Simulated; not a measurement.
Rows from a G0W0 calculation on GaAs (4H polytype) (P6_3mc) (G0W0 on PBEsol, plane waves, PAW; PAW set soft_1; 6×6×2 mesh, 88 empty bands, screening to 36 eV, PAW set soft_1 files), in eV. Spin-orbit coupling is left out.

```
row                       k  band  start       Σx  Σc at the solution      Vxc
  A                       Γ    c2  8.578   -9.859              -2.950  -13.774
  B                       Γ    c1  8.252  -12.201              -2.762  -16.239
  C  (0.000, -0.500, 0.000)    v1  6.628  -16.238               2.042  -14.370
  D  (0.000, -0.500, 0.000)    c1  8.796   -9.257              -3.195  -13.103
  E  (0.000, -0.500, 0.000)    c2  8.915   -8.246              -3.278  -12.058
  F                       Γ    v1  7.813  -16.817               1.652  -15.430
```

Q: Work out each quasiparticle level and how far it moved.

The quasiparticle equation reads E = start + Σx + Σc(E) − Vxc.

```
row  E (eV)  shift (eV)
  A   9.542      +0.964
  B   9.528      +1.276
  C   6.802      +0.174
  D   9.448      +0.651
  E   9.449      +0.534
  F   8.077      +0.265
```

Limits: not at the basis limit; mesh may overstate the screening; no spin-orbit coupling; coarse k mesh.

Cost of the run (G0W0, PBEsol, GaAs, 8 atoms, k-mesh 6×6×2, cutoff 420 eV, 88 empty bands, screening cutoff 36 eV, contour deformation): 46 s of wall time on 8 threads of Arm Neoverse V2, shared host.

[Paths, hosts, dates, memory and timing lines, banners, echoed tables and standing remarks are left out of the program output.]

[Logs are printed without paths, hosts, clocks, repeated set-up lines and the standing remarks that a program may print on its own settings, such as how far it seeks lower states.]

[Runs of the session that timed out or met a known fault of the program may be left out.]

[Cells called generated may have been cut or substituted from an entry of the Crystallography Open Database or the Materials Project.]

[Hosts, paths, dates, database ids (printed as entryN), source tags and the programs' standing remarks are cut or masked in the printed files.]
